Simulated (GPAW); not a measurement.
## Ballistic transport through a C7 chain between two Cu chains, from relaxation to T(E)

Aim: the conductance of a C7 chain between two Cu chains after relaxation, and whether geometry, basis or functional moves it most.

Main program and level: GPAW 26.7.0; GPAW LCAO, PAW setups; relaxation of the junction within the symmetry of its start, lead ends held, in the first sound run; inputs show where later runs differ.

Most raw output is cut from this account.

## Step 1: Starting point

The cell holds 19 atoms: 12 Cu and 7 C. Cell: a = 9.000 Å, b = 9.000 Å, c = 36.473 Å, α = 90.0°, β = 90.0°, γ = 90.0°. Regions: left lead, 6 atoms (6 Cu); channel, 7 atoms (7 C); right lead, 6 atoms (6 Cu). Vacuum lies along a and b. The structure is stacked along c, and the current runs across the ab planes.

## Step 2: Relaxing the atoms

Transmission follows bond lengths closely, so the atoms between the held lead ends are relaxed first, within whatever symmetry the start has.

The input, run.py:

```python
import json
from ase import Atoms
from ase.constraints import FixAtoms
from ase.optimize import BFGS
from gpaw import GPAW, FermiDirac

device = Atoms(
    ['Cu', 'Cu', 'Cu', 'Cu', 'Cu', 'Cu', 'C', 'C', 'C', 'C', 'C', 'C', 'C', 'Cu', 'Cu', 'Cu', 'Cu', 'Cu', 'Cu'],
    positions=[
        [4.50000, 4.50000, 1.15000],
        [4.50000, 4.50000, 3.45000],
        [4.50000, 4.50000, 5.75000],
        [4.50000, 4.50000, 8.05000],
        [4.50000, 4.50000, 10.35000],
        [4.50000, 4.50000, 12.65000],
        [4.50000, 4.50000, 14.38150],
        [4.50000, 4.50000, 15.61150],
        [4.50000, 4.50000, 16.95150],
        [4.50000, 4.50000, 18.18150],
        [4.50000, 4.50000, 19.52150],
        [4.50000, 4.50000, 20.75150],
        [4.50000, 4.50000, 22.09150],
        [4.50000, 4.50000, 23.82300],
        [4.50000, 4.50000, 26.12300],
        [4.50000, 4.50000, 28.42300],
        [4.50000, 4.50000, 30.72300],
        [4.50000, 4.50000, 33.02300],
        [4.50000, 4.50000, 35.32300]],
    cell=[[9.0, 0.0, 0.0], [0.0, 9.0, 0.0], [0.0, 0.0, 36.473]],
    pbc=True)

device.set_constraint(FixAtoms([0, 1, 2, 3, 4, 14, 15, 16, 17, 18]))
device.calc = GPAW(mode='lcao', basis='dzp', xc='PBE', h=0.18,
                   kpts={'size': (1, 1, 2), 'gamma': True},
                   symmetry={'tolerance': 1e-3, 'extra_ids': [1, 1, 1, 1, 1, 0, 0, 0, 0, 0, 0, 0, 0, 0, 1, 1, 1, 1, 1]},
                   occupations=FermiDirac(0.1), maxiter=250,
                   mixer=dict(beta=0.1, nmaxold=8, weight=100.0),
                   convergence=dict(density=0.0001), txt='relax.txt')
path = []
opt = BFGS(device, maxstep=0.15)
opt.attach(lambda: path.append((device.get_potential_energy(), device.positions.tolist(), device.get_forces().tolist())))
relaxed = bool(opt.run(fmax=0.05, steps=50))
json.dump(dict(relaxed=relaxed, path=path, positions=device.positions.tolist(), moments=device.get_magnetic_moments().tolist(),
               forces=device.get_forces(apply_constraint=False).tolist()), open('result.json', 'w'))
```

The run is started by

```bash
$ OMP_NUM_THREADS=1 OPENBLAS_NUM_THREADS=1 python run.py
```

Elapsed: 9.1 min, on 1 thread of Arm Neoverse V1, shared host; peak memory 1.5 GiB.

Relaxation path:

```
step  energy less that of the first step (eV)  largest force (eV/Å)
   1                                   0.0000                7.7193
   2                                   0.9454               13.8557
   3                                  -0.5228                1.7981
   4                                  -0.5254                2.1573
   5                                  -0.5614                0.4219
   6                                  -0.5674                0.3443
   7                                  -0.5722                0.4997
   8                                  -0.5741                0.2621
   9                                  -0.5758                0.0808
  10                                  -0.5756                0.0616
  11                                  -0.5748                0.0486
```

The atoms that moved most (Å):

| atom | dx | dy | dz | length |
| --- | --- | --- | --- | --- |
| Cu6 | 0.000 | 0.000 | -0.074 | 0.074 |
| C12 | 0.000 | 0.000 | 0.067 | 0.067 |
| Cu14 | 0.000 | 0.000 | 0.052 | 0.052 |
| C10 | 0.000 | 0.000 | 0.039 | 0.039 |
| C7 | 0.000 | 0.000 | -0.034 | 0.034 |
| C9 | 0.000 | 0.000 | -0.019 | 0.019 |
| C11 | 0.000 | 0.000 | -0.014 | 0.014 |
| C8 | 0.000 | 0.000 | 0.012 | 0.012 |

The relaxation lowered the energy of the cell by 0.575 eV (energies extrapolated to zero smearing; the optimiser's log prints free energies). The largest force left on a free atom is 0.049 eV/Å.

## Step 3: Double-zeta polarised basis

The script solves lead and junction separately, takes H and S in the orbital basis, and joins semi-infinite leads through their self-energies; the dzp basis is the working standard.

This step: GPAW LCAO, PAW setups; Landauer transmission from Green's functions with principal layers (ASE), zero bias (GPAW 26.7.0).

The input, run.py:

```python
import json
import numpy as np
from ase import Atoms
from ase.transport.calculators import TransportCalculator
from gpaw import GPAW, FermiDirac
from gpaw.lcao.tools import get_lcao_hamiltonian
from scipy.linalg import eigh

# The junction with lead layers at both ends, along the third cell vector
device = Atoms(
    ['Cu', 'Cu', 'Cu', 'Cu', 'Cu', 'Cu', 'C', 'C', 'C', 'C', 'C', 'C', 'C', 'Cu', 'Cu', 'Cu', 'Cu', 'Cu', 'Cu'],
    positions=[
        [4.50000, 4.50000, 1.15000],
        [4.50000, 4.50000, 3.45000],
        [4.50000, 4.50000, 5.75000],
        [4.50000, 4.50000, 8.05000],
        [4.50000, 4.50000, 10.35000],
        [4.50000, 4.50000, 12.57567],
        [4.50000, 4.50000, 14.34752],
        [4.50000, 4.50000, 15.62389],
        [4.50000, 4.50000, 16.93286],
        [4.50000, 4.50000, 18.22013],
        [4.50000, 4.50000, 19.50768],
        [4.50000, 4.50000, 20.81856],
        [4.50000, 4.50000, 22.09668],
        [4.50000, 4.50000, 23.87468],
        [4.50000, 4.50000, 26.12300],
        [4.50000, 4.50000, 28.42300],
        [4.50000, 4.50000, 30.72300],
        [4.50000, 4.50000, 33.02300],
        [4.50000, 4.50000, 35.32300]],
    cell=[[9.0, 0.0, 0.0], [0.0, 9.0, 0.0], [0.0, 0.0, 36.473]],
    pbc=True)

# One principal layer of the lead: the first 3 atoms of the device
lead = Atoms(
    ['Cu', 'Cu', 'Cu'],
    positions=[
        [4.50000, 4.50000, 1.15000],
        [4.50000, 4.50000, 3.45000],
        [4.50000, 4.50000, 5.75000]],
    cell=[[9.0, 0.0, 0.0], [0.0, 9.0, 0.0], [0.0, 0.0, 6.9]],
    pbc=True)

settings = dict(mode='lcao', basis='dzp', xc='PBE', h=0.2,
                occupations=FermiDirac(0.1), maxiter=250,
                mixer=dict(beta=0.1, nmaxold=8, weight=100.0),
                convergence=dict(density=0.0001))
energies = np.arange(-2, 2 + 1e-9, 0.025)
eta = 0.0001
n1, n2 = 1, 1
# k and -k transmit alike, so half of the mesh across the current serves
mesh = [(i, j) for i in range(n1) for j in range(n2) if (i, j) <= (-i % n1, -j % n2)]
weights = np.array([1 if (i, j) == (-i % n1, -j % n2) else 2 for i, j in mesh]) / (n1 * n2)


def ground_state(atoms, size, txt):
    atoms.calc = GPAW(kpts={'size': size, 'gamma': True}, symmetry={'tolerance': 1e-3}, txt=txt, **settings)
    atoms.get_potential_energy()
    return atoms.calc.get_fermi_level()


def blocks(atoms, fermi, points, nz, cells):
    """H - E_F S and S between cell 0 and the cells above it, at each point across the current."""
    kz = np.arange(nz) / nz
    calc = atoms.calc.fixed_density(kpts=[(*k, z) for k in points for z in kz], symmetry='off', txt=None)
    H, S = get_lcao_hamiltonian(calc)
    H = (H - fermi * S).reshape(len(H), len(points), nz, *S.shape[1:])
    S = S.reshape(H.shape[1:])
    phases = [np.exp(-2j * np.pi * kz * R) / nz for R in cells]
    return [(np.einsum('skzij,z->ksij', H, p), np.einsum('kzij,z->kij', S, p)) for p in phases]


def pair(a, b):
    return np.block([[a, b], [b.T.conj(), a]])


def count_channels(h, s, cells, nk=240):
    """Half the number of times that the lead's bands cross each energy, unfolded to its shortest repeat."""
    b = len(h) // cells
    bands = []
    for k in (np.arange(nk + 1) + 0.5) / nk:
        hk, sk = h[:b, :b].copy(), s[:b, :b].copy()
        for R in range(1, cells):
            phase, block = np.exp(2j * np.pi * k * R), slice(R * b, (R + 1) * b)
            hk += h[:b, block] * phase + (h[:b, block] * phase).T.conj()
            sk += s[:b, block] * phase + (s[:b, block] * phase).T.conj()
        w, u = eigh(sk)
        x = u[:, w > 1e-5] / w[w > 1e-5]**0.5  # drop near-dependent combinations
        bands.append(np.r_[eigh(x.T.conj() @ hk @ x, eigvals_only=True), [1e9] * (w <= 1e-5).sum()])
    below = np.array(bands)[:, :, None] < energies
    return (below[1:] != below[:-1]).sum((0, 1)) / 2


fermi_lead = ground_state(lead, (1, 1, 16), 'lead.txt')
fermi_device = ground_state(device, (1, 1, 2), 'device.txt')
T, channels, eigen, tail, misfit, shifts = [], [], [], 0.0, 0.0, []
for first in range(0, len(mesh), 307):
    points = [(i / n1, j / n2) for i, j in mesh[first:first + 307]]
    (H0k, S0k), (H1k, S1k), (H2k, _) = blocks(lead, fermi_lead, points, 5, range(3))
    [(Hk, Sk)] = blocks(device, fermi_device, points, 2, [0])
    tail = max(tail, abs(H2k).max())
    for H0, S0, H1, S1, H, S in zip(H0k, S0k, H1k, S1k, Hk, Sk):
        n = len(S0)
        # Shift the lead onto the potential of the device's first layer
        shift = ((H[:, 0, 0] - H0[:, 0, 0]) / S0[0, 0]).real.mean()
        shifts.append(shift)
        misfit = max(misfit, abs(H[:, :n, :n] - H0 - shift * S0).max())
        Tk, Ck, Ek = [], [], []
        for s in range(len(H)):
            t = s % len(H0)  # a lead without moments serves both spins
            h1, s1 = pair(H0[t] + shift * S0, H1[t] + shift * S1), pair(S0, S1)
            leads = dict(h1=h1, s1=s1, energies=energies, eta=eta, eta1=eta, eta2=eta)
            calc = TransportCalculator(h=H[s], s=S, eigenchannels=3, **leads)
            Tk.append(calc.get_transmission())
            Ek.append(np.sort(calc.eigenchannels_ne, axis=0)[::-1])
            Ck.append(count_channels(h1, s1, 6))
        T.append(Tk)
        channels.append(Ck)
        eigen.append(Ek)
T, channels = np.array(T), np.array(channels)
mean, open_channels = np.einsum('kse,k->se', T, weights), np.einsum('kse,k->se', channels, weights)

print(f'basis functions: device {len(S)}, principal layer {n}')
print(f'Fermi level: lead {fermi_lead:.4f} eV, device {fermi_device:.4f} eV; lead shifted by {np.mean(shifts):.4f} eV')
print(f'largest coupling past the next layer {tail:.2e} eV, largest misfit of the first layer {misfit:.3f} eV')
print('  E-E_F (eV)   ' + 'T (one spin)  channels')
for e, t, c in zip(energies, mean.T, open_channels.T):
    print(f'{e:10.3f}  ', *[f'{x:11.4e}' for x in t], *[f'{x:9.4f}' for x in c])

kT = 8.617333e-5 * 300
fine = np.linspace(energies[0], energies[-1], 4001)
both = np.exp(np.interp(fine, energies, np.log(np.maximum(mean.sum(0) * 2 / len(mean), 1e-30))))
fermi = lambda mu: 1 / (1 + np.exp(np.clip((fine - mu) / kT, -200, 200)))
slope = fermi(0) * (1 - fermi(0)) / kT
G = np.trapezoid(both * slope, fine) / 2
seebeck = -np.trapezoid(both * slope * fine, fine) / (2 * G * 300) * 1e6
print(f'conductance at 300 K: {G:.5g} G0 a cell; thermopower {seebeck:.4g} uV/K')
bias = [0.1, 0.2, 0.5, 1.0, 1.5, 2.0]
current = [38.74 * np.trapezoid(both * (fermi(V / 2) - fermi(-V / 2)), fine) for V in bias]
for V, I in zip(bias, current):
    print(f'current from the zero-bias T(E) at {V} V: {I:.5g} uA')
zero = abs(energies).argmin()
json.dump(dict(energies=energies.tolist(), T=mean.tolist(), channels=open_channels.tolist(), G=G, seebeck=seebeck,
               bias=bias, current=current, tail=tail, misfit=misfit, shift=np.mean(shifts), n_device=len(S), n_lead=n,
               fermi=[fermi_lead, fermi_device], energy=device.get_potential_energy(),
               moments=device.get_magnetic_moments().tolist(), mesh=mesh, weights=weights.tolist(),
               T_k=T[:, :, zero].tolist(), eigen=np.array(eigen[0]).tolist()), open('result.json', 'w'))
```

It took 71 s on 1 thread; peak memory 1.1 GiB.

Numbers from this step:

- conductance: 6.06e-7 G₀
- largest coupling past the next principal layer: 4.59e-5 eV
- largest misfit of the first principal layer: 0.2257 eV
- shift that aligns the lead: -0.04736 eV
- basis functions of the junction: 271
- basis functions of a principal layer: 45
- transmission at the Fermi level (one spin): 4.69e-7

One spin. Transmission, zone mean against energy, zero at the Fermi level:

```csv
energy (eV),"transmission, zone mean"
-2.000,7.5e-8
-1.900,2.0e-7
-1.800,2.4e-6
-1.700,0.215
-1.675,0.220
-1.600,0.152
-1.500,0.234
-1.400,0.192
-1.300,0.163
-1.200,0.112
-1.100,0.0585
-1.000,0.0354
-0.900,0.0296
-0.800,0.0270
-0.700,0.0174
-0.600,0.00784
-0.500,0.00370
-0.400,0.00217
-0.300,9.3e-4
-0.200,9.7e-5
-0.100,7.3e-7
0.000,4.7e-7
0.100,3.2e-7
0.200,2.3e-7
0.300,1.7e-7
0.400,1.3e-7
0.500,9.7e-8
0.600,7.4e-8
0.700,5.7e-8
0.800,4.5e-8
0.900,3.6e-8
1.000,3.0e-8
1.100,2.5e-8
1.200,2.2e-8
1.300,2.0e-8
1.400,1.9e-8
1.500,2.0e-8
1.600,2.2e-8
1.700,2.5e-8
1.800,3.0e-8
1.900,3.6e-8
2.000,4.6e-8
```

Not self-consistent under bias; the bias window is split evenly. Current through one cell, from the zero-bias transmission against bias:

```csv
bias (V),"current through one cell, from the zero-bias transmission (μA)"
0.100,5.5e-6
0.200,2.0e-5
0.500,0.00167
1.000,0.0398
1.500,0.260
2.000,0.828
```

Transmission of the three most open eigenchannels against energy, zero at the Fermi level:

```csv
energy (eV),channel 1,channel 2,channel 3
-1.900,2.0e-7,0,0
-1.800,1.0e-6,1.0e-6,3.5e-7
-1.700,0.108,0.108,6.3e-7
-1.600,0.0759,0.0759,3.6e-6
-1.500,0.117,0.117,4.4e-8
-1.400,0.0962,0.0962,6.5e-8
-1.300,0.0815,0.0815,3.2e-4
-1.200,0.0562,0.0562,5.7e-6
-1.100,0.0292,0.0292,8.7e-7
-1.000,0.0177,0.0177,2.0e-6
-0.900,0.0148,0.0148,2.0e-6
-0.800,0.0135,0.0135,1.7e-6
-0.700,0.00871,0.00871,1.5e-6
-0.600,0.00392,0.00392,1.3e-6
-0.500,0.00185,0.00185,1.1e-6
-0.400,0.00109,0.00109,1.0e-6
-0.300,4.6e-4,4.6e-4,1.0e-6
-0.200,4.7e-5,4.7e-5,3.2e-6
-0.100,7.3e-7,4.5e-12,4.5e-12
```

Couplings past the next layer reach 4.6e-5 eV, small enough to drop; the matrix elements of the cell's first layer differ from the bulk lead's by up to 0.23 eV. That layer keeps its own values in the calculation, and only beyond it is the lead taken as perfect. The Fermi levels of lead and junction count from different zeros of potential, one for each periodic cell; with both set to zero, the small remaining shift is what aligns them. By hand: G = 6.06e-7 × 77.48 μS = 4.7e-5 μS, a resistance of 2.1e7 kΩ; at 0.1 V a linear junction would pass 4.7e-6 μA, and the integral over the bias window gives 5.5e-6 μA.

## Step 4: GPAW, szp: basis = "szp(dzp)"

One radial function a shell plus polarisation makes the matrices smaller; the question is what that costs.

Edit run.py of step 3 so:

```diff
@@ -44,3 +44,3 @@
 
-settings = dict(mode='lcao', basis='dzp', xc='PBE', h=0.2,
+settings = dict(mode='lcao', basis='szp(dzp)', xc='PBE', h=0.2,
                 occupations=FermiDirac(0.1), maxiter=250,
```

It took 62 s on 1 thread; peak memory 1.1 GiB.

Numbers from this step:

- conductance: 9.32e-7 G₀
- largest coupling past the next principal layer: 4.61e-5 eV
- largest misfit of the first principal layer: 0.2436 eV
- shift that aligns the lead: -0.03755 eV
- basis functions of the junction: 171
- basis functions of a principal layer: 27
- transmission at the Fermi level (one spin): 4.88e-7

One spin. The transmission, zone mean by energy, zero at the Fermi level:

energy (eV), log10 transmission, zone mean and a bar from the least value:
```
   -2.000       -8.6 
   -1.900       -7.8 ###
   -1.800       -7.1 ######
   -1.725       -1.1 #############################
   -1.700       -1.1 #############################
   -1.600       -1.1 #############################
   -1.500       -0.9 ##############################
   -1.400       -1.0 ##############################
   -1.300       -1.0 ##############################
   -1.200       -1.2 #############################
   -1.100       -1.4 ############################
   -1.000       -1.6 ###########################
   -0.900       -1.7 ###########################
   -0.800       -1.7 ###########################
   -0.700       -1.8 ##########################
   -0.600       -2.1 #########################
   -0.500       -2.4 ########################
   -0.400       -2.6 #######################
   -0.300       -2.9 ######################
   -0.200       -3.5 ####################
   -0.100       -6.3 #########
    0.000       -6.3 #########
    0.100       -6.3 #########
    0.200       -6.3 #########
    0.300       -6.3 #########
    0.400       -6.3 #########
    0.500       -6.3 #########
    0.600       -6.3 #########
    0.700       -6.3 #########
    0.800       -6.3 #########
    0.900       -6.3 #########
    1.000       -6.3 #########
    1.100       -6.2 #########
    1.200       -6.2 #########
    1.300       -6.2 #########
    1.400       -6.2 #########
    1.500       -6.2 #########
    1.600       -6.1 ##########
    1.700       -6.1 ##########
    1.800       -6.1 ##########
    1.900       -6.1 ##########
    2.000       -6.0 ##########
```

Not self-consistent under bias; the bias window is split evenly. Table of current through one cell, from the zero-bias transmission by bias:

```
bias (V)  current through one cell, from the zero-bias transmission (μA)
   0.100                                                          9.8e-6
   0.200                                                          4.9e-5
   0.500                                                         0.00336
   1.000                                                          0.0450
   1.500                                                           0.233
   2.000                                                           0.658
```

Table of transmission of the three most open eigenchannels by energy, zero at the Fermi level:

```csv
energy (eV),channel 1,channel 2,channel 3
-1.900,1.5e-8,0,0
-1.800,3.4e-8,2.3e-8,2.3e-8
-1.700,0.0429,0.0429,6.3e-8
-1.600,0.0370,0.0370,1.5e-7
-1.500,0.0638,0.0638,3.2e-9
-1.400,0.0532,0.0532,4.5e-8
-1.300,0.0477,0.0477,2.6e-7
-1.200,0.0350,0.0350,2.8e-6
-1.100,0.0197,0.0197,2.9e-7
-1.000,0.0127,0.0127,2.6e-7
-0.900,0.0110,0.0110,3.2e-7
-0.800,0.0104,0.0104,3.6e-7
-0.700,0.00720,0.00720,3.7e-7
-0.600,0.00356,0.00356,3.5e-7
-0.500,0.00182,0.00182,3.5e-7
-0.400,0.00117,0.00117,3.7e-7
-0.300,6.4e-4,6.4e-4,4.0e-7
-0.200,1.7e-4,1.7e-4,3.5e-7
-0.100,5.1e-7,2.0e-10,2.0e-10
```

The conductance, 9.3e-7 G₀, lies 54 % above that of the dzp run.

## Step 5: Minimal basis

The minimal basis is the cheapest rung: no second zeta and no polarisation.

Edit run.py of step 4 so:

```diff
@@ -44,3 +44,3 @@
 
-settings = dict(mode='lcao', basis='szp(dzp)', xc='PBE', h=0.2,
+settings = dict(mode='lcao', basis='sz(dzp)', xc='PBE', h=0.2,
                 occupations=FermiDirac(0.1), maxiter=250,
```

Run time: 46 s. Hardware: 1 thread; peak memory 1 GiB.

Numbers from this step:

- conductance: 3.70e-7 G₀
- largest coupling past the next principal layer: 4.64e-5 eV
- largest misfit of the first principal layer: 0.2449 eV
- shift that aligns the lead: -0.04928 eV
- basis functions of the junction: 100
- basis functions of a principal layer: 18
- transmission at the Fermi level (one spin): 1.41e-7

The conductance, 3.7e-7 G₀, lies 39 % below that of the dzp run.

## Step 6: revPBE in the dzp basis: xc = "revPBE"

Back in the dzp basis, the functional changes from PBE to revPBE, to set the spread between functionals beside that between bases.

Edit run.py of step 5 so:

```diff
@@ -44,3 +44,3 @@
 
-settings = dict(mode='lcao', basis='sz(dzp)', xc='PBE', h=0.2,
+settings = dict(mode='lcao', basis='dzp', xc='revPBE', h=0.2,
                 occupations=FermiDirac(0.1), maxiter=250,
```

The job ended after 69 s (1 thread; peak memory 1.1 GiB).

This step gave:

| Property | Result |
| --- | --- |
| conductance | 6.55e-7 G₀ |
| largest coupling past the next principal layer | 4.95e-5 eV |
| largest misfit of the first principal layer | 0.2232 eV |
| shift that aligns the lead | -0.04947 eV |
| basis functions of the junction | 271 |
| basis functions of a principal layer | 45 |
| transmission at the Fermi level (one spin) | 5.33e-7 |

The conductance, 6.5e-7 G₀, lies 8.1 % above that of the dzp run.

(Continued in part 2 of 2.)

[Logs are printed without paths, hosts, clocks, repeated set-up lines and the standing remarks that a program may print on its own settings, such as how far it seeks lower states.]

[Hosts, paths, dates, database ids (printed as entryN), source tags and the programs' standing remarks are cut or masked in the printed files.]
